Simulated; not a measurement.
# From PBE to G0W0: SiGeH2 (chair-type functionalised monolayer)

Aim: the quasiparticle gap of SiGeH2 (chair-type functionalised monolayer), starting from PBE.

Method: PBE, then G0W0 on it, plane waves, PAW.

## (1) Set-up

The cell holds 4 atoms: 1 Si, 1 Ge and 2 H. Cell: a = 3.973 Å, b = 3.973 Å, c = 30.700 Å, α = 90.0°, β = 90.0°, γ = 120.0°. Vacuum lies along c.

The structure was relaxed with PBE. The runs that relaxed it are not among those shown. The Coulomb interaction is cut off across the vacuum.

## (2) The PBE band structure

Levels along a band path, at the cheap level, show where the edges lie and whether the meshes to come will hold them.

This step: DFT, PBE, plane waves, PAW; PAW set soft_1.

Input file input.yaml:

```yaml
crystal:
  lattice:
    - [3.9728191049, 0.0, 0.0]
    - [-1.9864095525, 3.4405622695, 0.0]
    - [0.0, 0.0, 30.7]
  atoms:
    - { symbol: Si, position: [0.3333333333, 0.6666666667, 0.5125844937] }
    - { symbol: Ge, position: [0.6666666667, 0.3333333333, 0.4890252892] }
    - { symbol: H, position: [0.3333333333, 0.6666666667, 0.5614593608] }
    - { symbol: H, position: [0.6666666667, 0.3333333333, 0.4385406392] }
  periodic: [true, true, false]
kpoints:
  mp_grid: { grid: [6, 6, 1] }
  band_path:
    path:
      - [0, 0, 0]
      - [0.5, 0, 0]
      - [0.3333333333333, 0.3333333333333, 0]
      - [0, 0, 0]
    npoints: 10
hamiltonian:
  xc: pbe
  pseudopotentials: { kind: paw, paw: { folder: soft_1 } }
scf:
  occupations: { method: fermi_dirac, width: 0.02 }
  n_extra_bands: 5
output:
  eigenvalues: true
  write_density: true
  write_potential: true
  elf: true
  volumetric_format: npy
```

The run is started by

```bash
$ dft run input.yaml --threads 4 --pin off --max-ram 17510MiB --backend cpu --events-out ev --progress --plain --runs-dir out
```

Numbers of over 12 decimals in the logs are rounded to 6 here.

The program printed:

```text
scf.n_extra_bands = 5 over 10 filled bands (N_el = 20.0): the run solves 15 bands
Engine: dft, x86_64-unknown-linux-gnu
Pseudopotentials: kind: paw
Pseudopotential: Si, paw, valence charge 4, recommended cutoff 420 eV (normal), soft_1/Si.paw
Pseudopotential: Ge, paw, valence charge 14, recommended cutoff 420 eV (normal), soft_1/Ge.paw
Pseudopotential: H, paw, valence charge 1, recommended cutoff 420 eV (normal), soft_1/H.paw
Functional definition: PBE
  parameter kappa = 0.804
  parameter beta = 0.066725
  exchange = pbe_x(kappa = kappa, mu = beta*pi^2/3)
  correlation = pbe_c(beta = beta)
Crystal: 4 atoms, lattice volume = 419.630 Å³
Basis set: ecut = 420 eV, 8251 PW (Γ)
Bands: 15, of which v1, the nominal top of the filled ones, is band 10 counted from 1 (9 counted from 0)
Symmetry: 6 space group operations
Space group: P3m1 (ITA 156), of the structure as read, at distance tolerance 7.5e-5 Å
k-points: 7 of 36 (time reversal used)
Non-local potential: Si, projectors of the file, l = 0: 2, l = 1: 2, l = 2: 1
Non-local potential: Ge, projectors of the file, l = 0: 2, l = 1: 2, l = 2: 3, l = 3: 1
Non-local potential: H, projectors of the file, l = 0: 2, l = 1: 1
PAW form: soft (Blöchl's): semilocal exchange-correlation on the pseudo side does not see the compensation charge
PAW one-centre angular grid: Si, 110 points (default); XC on 64 Gauss nodes
PAW one-centre angular grid: Ge, 590 points (default); XC on 64 Gauss nodes
PAW one-centre angular grid: H, 110 points (default); XC on 64 Gauss nodes
Initial density: superposition of atomic densities (neutral atoms: chi_scale 0, normalization atom)
Initial wavefunctions: pseudopotential atomic-orbital guess
Functional: x = pbe(κ = 0.804, μ = 0.219515), c = pbe(β = 0.066725)
SCF iter   1: F=—  HF=-4962.890571 eV  |F-HF|=—  |Δ(HF+E_count)|=         —  Δρ=2.40e-2  dr2=2.11e0  ethr=3.10e-3  ⟨swp⟩=11.6  Hψ=966  notcnv=0
preconditioner: auto → none  [insulator: Δε(μ)=1.937 eV  Ē_g=9.938 eV  σ=0.020 eV  W_gap=1.00  n_scr=16 (ndim 8)  ℏωp=5.7 eV  f_vac=0.780  D(μ)=0.00/eV (n_scr^D=0)  ε∞_Penn≈1.3]
SCF iter   2: F=—  HF=-4962.317121 eV  |F-HF|=—  |Δ(HF+E_count)|=   5.73e-1  Δρ=9.29e-3  dr2=3.07e-1  ethr=3.10e-3  ⟨swp⟩=3.1  Hψ=238  notcnv=0  defer=7
SCF iter   3: F=—  HF=-4962.257807 eV  |F-HF|=—  |Δ(HF+E_count)|=   5.93e-2  Δρ=1.87e-3  dr2=7.98e-2  ethr=1.53e-3  ⟨swp⟩=3.6  Hψ=212  notcnv=0  defer=7
SCF iter   4: F=—  HF=-4962.244722 eV  |F-HF|=—  |Δ(HF+E_count)|=   1.31e-2  Δρ=1.08e-3  dr2=1.44e-2  ethr=3.99e-4  ⟨swp⟩=4.0  Hψ=215  notcnv=0  defer=7
SCF iter   5: F=—  HF=-4962.242258 eV  |F-HF|=—  |Δ(HF+E_count)|=   2.46e-3  Δρ=4.45e-4  dr2=6.34e-4  ethr=7.18e-5  ⟨swp⟩=3.4  Hψ=195  notcnv=0  defer=7
SCF iter   6: F=—  HF=-4962.242288 eV  |F-HF|=—  |Δ(HF+E_count)|=   3.04e-5  Δρ=7.92e-5  dr2=1.44e-5  ethr=3.17e-6  ⟨swp⟩=3.1  Hψ=203  notcnv=0  defer=7
SCF iter   7: F=—  HF=-4962.242318 eV  |F-HF|=—  |Δ(HF+E_count)|=   2.97e-5  Δρ=2.20e-5  dr2=1.32e-6  ethr=7.22e-8  ⟨swp⟩=2.0  Hψ=172  notcnv=0  defer=7
SCF iter   8: F=-4962.242318 eV  HF=-4962.242318 eV  |F-HF|=1.31e-8  |Δ(HF+E_count)|=   4.69e-7  Δρ=4.27e-6  dr2=8.11e-8  ethr=5.00e-10  ⟨swp⟩=14.3  Hψ=705  notcnv=0
SCF 1 converged in 8 iterations: F = -4962.242318 eV  dr2 = 8.11e-8
  greatest PAW one-centre occupation: 0.998 electrons in one spin orbital (limit 2), on the Ge atom at site 1 (counted from 0), in its partial waves of l = 2
NSCF: frozen V_eff on 31 k-points
WARN: The output density's exchange-correlation potential varies sharply where the density is thin. Do not read a vacuum level from v_tot or v_xc, or from such a field of the output density. On a cell that repeats whose density bears no net charge and no dipole along the vacuum's axis use v_es (v_loc + v_h of the components); under efield.dipole_correction with no amplitude use v_es + v_field, which holds any externa [...]
SCF converged after 8 iterations
Free energy (F): -4962.242318 eV
Harris-Foulkes:  -4962.242318 eV  (|F-HF|=1.31e-8)
Internal energy: -4962.242318 eV  (E = F + TS)
E sigma→0 (E₀):  -4962.242318 eV
Fermi energy:    -4.147831 eV
--- Per-component energies (eV) ---
  E_band       = -383.623453
  E_kinetic    = 158.703880
  E_local      = -20404.773512  (includes V_loc(G=0)·N_el)
  E_nonlocal   = 242.688756
  E_hartree    = 10025.386793
  E_xc         = -144.628222
  E_vxc        = -134.091266  (∫ρ·V_xc dr)
  E_paw        = -2527.399488  (= ΣΔE_a)
  E_vpaw       = -296.933706  (= ΣTr[D̂ρ^β])
  E_aug_tail   = -0.001864  (compensation charges beyond the density's cutoff)
  E_ewald      = 7687.781339
  E_smearing   = -0.000000  (= −TS)
  E_closure    = 0.000000  (closes the sum)
  Σ components = -4962.242318   (vs F -4962.242318, Δ=0.00e0)
--- Band table (eV; the first three rows and the last of 7) ---
  k-point 0: bands = [... 6 lower, -10.9944, -7.5102, -5.0521, -5.0521, -3.2574, -1.0955 (-1.0955°), -1.0178, -1.0178, ... 1 higher]
  k-point 1: bands = [... 6 lower, -10.9860, -7.5323, -6.8911, -5.5568, -2.3327, -0.9056 (-0.9055°), -0.6387 (-0.6387°), -0.0532, ... 1 higher]
  k-point 2: bands = [... 6 lower, -11.4157, -8.4338, -7.6215, -6.2499, -2.7956, -0.7461, -0.3492 (-0.3491°), 0.7241, ... 1 higher]
  k-point 6: bands = [... 6 lower, -12.5898, -8.3111, -8.0960, -7.9758, -0.8190, -0.4711, -0.1949, 1.6854, ... 1 higher]
  ° read free of the cell's end (the report's vacuum.weakly_bound_levels)
```

Wall time 1.5 s (4 threads of AMD EPYC 9R45, shared host); peak memory 0.61 GiB.

This step gave:

```yaml
filled_bands: 10
gap: 1.795 eV
valence_top_at: Γ
conduction_bottom_at: Γ
least_direct_gap: 1.795 eV
cell_height: 30.7 Å
thickness_between_outer_atoms: 3.774 Å
ionisation_potential_top_face: 5.035 eV
electron_affinity_top_face: 3.240 eV
```

The gap is direct, at Γ.

Electronic bands along the path, in eV, zero at the top of the highest nominally filled band:

| point | band 7 | band 8 | band 9 | band 10 | band 11 | band 12 | band 13 | band 14 |
| --- | --- | --- | --- | --- | --- | --- | --- | --- |
| Γ | -5.94 | -2.46 | 0.00 | 0.00 | 1.79 | 3.96 | 4.03 | 4.03 |
| halfway | -6.03 | -2.83 | -2.47 | -0.89 | 2.48 | 4.44 | 4.65 | 5.60 |
| M | -7.17 | -3.58 | -2.73 | -1.47 | 2.12 | 3.80 | 4.72 | 6.52 |
| halfway | -7.26 | -3.46 | -2.78 | -2.41 | 3.73 | 4.08 | 4.80 | 5.35 |
| K | -7.54 | -3.26 | -3.04 | -2.92 | 4.23 | 4.58 | 4.86 | 6.74 |
| halfway | -6.13 | -2.94 | -2.58 | -1.55 | 3.87 | 3.97 | 4.73 | 5.25 |
| Γ | -5.94 | -2.46 | 0.00 | 0.00 | 1.79 | 3.96 | 4.03 | 4.03 |

The electronic bands as a text plot (rows in eV, shown from -8.0 to 4.6 only):

```
    4.3 |+++++++++++++++           +++++++++++++++++  +++++++++++
    3.8 |+++++          +++++++++++++             +++++++++++++++
    3.3 |                         +                      ++
    2.7 |   ++++++              ++                         ++
    2.2 | ++      ++++++++++++++                             +++
    1.7 |+                                                      +
    1.2 |
    0.6 |
    0.1 |***                                                 ****
   -0.4 | ********                                         *****
   -0.9 |   **    ****                                *******
   -1.5 |     **      **********                    **
   -2.0 |       **              ***               **     **
   -2.5 |****************************        ********************
   -3.0 |         ****             *******************
   -3.5 |             ******************
   -4.1 |
   -4.6 |
   -5.1 |
   -5.6 |
   -6.2 |*************                            ***************
   -6.7 |             ****                     ***
   -7.2 |                 **************   ****
   -7.7 |                               ***
         Γ                   M           K                      Γ
```

Valence density in the ca plane at fractional y = 0.333, with atoms of Ge and H within 0.2 Å of it. It is the smooth field of the valence electrons, not physical close to the nuclei.

Ten steps, logarithmic in the rise over the least value, from '0' (0 e/Å³) to '9' (28 e/Å³), each cell a mean:
```
00000000000000000001111110000000000000000000
00000000000000001111343210000000000000000000
00000000000000002323798310000000000000000000
00000000000000002333798310000000000000000000
00000000000000001112354210000000000000000000
00000000000000000001122110000000000000000000
00000000000000000000011110000000000000000000
00000000000000000000001100000000000000000000
00000000000000000000001100000000000000000000
00000000000000000000011100000000000000000000
```
Columns run along c (16.0 Å, from fractional 0.24 to 0.76 of the cell), rows up along a (4.0 Å). Atoms in or near the plane, at fractional coordinates: Ge at (0.49, 0.67), H at (0.44, 0.67).

Electrostatic potential energy in the ca plane at fractional y = 0.333, with atoms of Ge and H within 0.2 Å of it. With pseudopotentials it is smooth inside the atoms' cores, unlike the true potential.

Ten even steps from '0' (-24 eV) to '9' (0 eV), each cell a mean:
```
99999999999999999999997645789999999999999999
99999999999999999998874000278999999999999999
99999999999999999983031000058999999999999999
99999999999999999982030000058999999999999999
99999999999999999998773000278999999999999999
99999999999999999999987534689999999999999999
99999999999999999999999877788999999999999999
99999999999999999999999987778999999999999999
99999999999999999999999987778999999999999999
99999999999999999999999887788999999999999999
```
Columns run along c (16.0 Å, from fractional 0.20 to 0.72 of the cell; values clipped at the 3rd and 97th percentile), rows up along a (4.0 Å). Atoms in or near the plane, at fractional coordinates: Ge at (0.49, 0.67), H at (0.44, 0.67).

(Continued in part 2 of 2.)

[Paths, hosts, dates, memory and timing lines, banners, echoed tables and standing remarks are left out of the program output.]

[Logs are printed without paths, hosts, clocks, repeated set-up lines and the standing remarks that a program may print on its own settings, such as how far it seeks lower states.]

[Runs of the session that timed out or met a known fault of the program may be left out.]

[Cells called generated may have been cut or substituted from an entry of the Crystallography Open Database or the Materials Project.]

[Hosts, paths, dates, database ids (printed as entryN), source tags and the programs' standing remarks are cut or masked in the printed files.]
